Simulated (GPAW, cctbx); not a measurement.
## Reading charge transfer from structure factors

ZnSn3Ir, I4mm (no. 107), a = 4.4616 Å, b = 4.4616 Å, c = 12.4086 Å, α = 90.00°, β = 90.00°, γ = 90.00°.

| atom | mult. | x | y | z |
| --- | --- | --- | --- | --- |
| Ir1 | 2 | 1/2 | 1/2 | 0.1151 |
| Sn1 | 4 | 0 | 1/2 | 0.2384 |
| Sn2 | 2 | 0 | 0 | 0.4068 |
| Zn1 | 2 | 0 | 0 | 0.0646 |

The cell comes from substitution in a known structure type and wasn't matched to any measured phase.

Absolute values of the static structure factors of the conventional cell from DFT (PBE, GPAW) against free spherical atoms, in electrons:

| hkl | d (Å) | free atoms | crystal |
| --- | --- | --- | --- |
| 002 | 6.204 | 159.11 | 159.55 |
| 101 | 4.199 | 134.43 | 135.16 |
| 110 | 3.155 | 102.78 | 102.79 |
| 004 | 3.102 | 40.23 | 40.37 |
| 103 | 3.033 | 111.66 | 111.82 |
| 112 | 2.812 | 257.28 | 257.04 |
| 200 | 2.231 | 406.51 | 406.01 |
| 114 | 2.212 | 334.20 | 333.82 |
| 105 | 2.169 | 202.41 | 201.89 |
| 202 | 2.099 | 131.55 | 131.19 |

**Question.** Which way does charge move, and which reflections show it best?

Project each element's phase sum on the total phase. At low angle |F| should rise if density moves to atoms that scatter in phase and fall if it moves to atoms that scatter against it.

| hkl | Ir in phase | Sn in phase | Zn in phase | change (e) | (%) |
| --- | --- | --- | --- | --- | --- |
| 002 | +1.5 | +0.9 | +0.4 | +0.44 | +0.3 |
| 101 | +1.7 | +1.5 | -1.9 | +0.73 | +0.5 |
| 110 | +2.0 | -2.0 | +2.0 | +0.01 | 0.0 |
| 004 | +1.0 | +0.1 | -1.3 | +0.14 | +0.3 |
| 103 | +0.8 | +0.8 | +1.1 | +0.16 | +0.1 |
| 112 | +0.7 | +4.0 | +1.7 | -0.25 | -0.1 |
| 200 | +2.0 | +6.0 | +2.0 | -0.50 | -0.1 |
| 114 | +2.0 | +5.1 | +0.5 | -0.39 | -0.1 |

Low-angle reflections that set elements apart and change by more than 0.05 e: 002, 101, 004, 103 and 114. The real-space density gives Voronoi charges Ir -0.34, Sn +0.03, Zn +0.24 e. The signs that these charges predict hold for 002, 101 and 004 and fail for 103 and 114, so the simple rule can't give the direction here. The reflections see the density near the nuclei and the atoms' change of size and shape; Voronoi cells count what crosses the midplanes.

Run times and hardware (ZnSn3Ir), on shared hosts:

| program | run | level | atoms | k-mesh | cutoff | hardware | wall time |
| --- | --- | --- | --- | --- | --- | --- | --- |
| GPAW | relaxation | PBE | 5 | 5×5×5 | 570 eV | 4 MPI ranks of Intel Xeon Platinum 8488C (Sapphire Rapids) | 11 min |
| GPAW | SCF and density | PBE | 5 | 6×6×6 | 450 eV | 4 MPI ranks of Intel Xeon Platinum 8488C (Sapphire Rapids) | 38 s |
| cctbx | structure factors | – | – | – | – | 1 thread of Intel Xeon Platinum 8488C (Sapphire Rapids) | 0.23 s |

Each time is that of one step. Some steps read the files of earlier runs, which need not all be listed here.
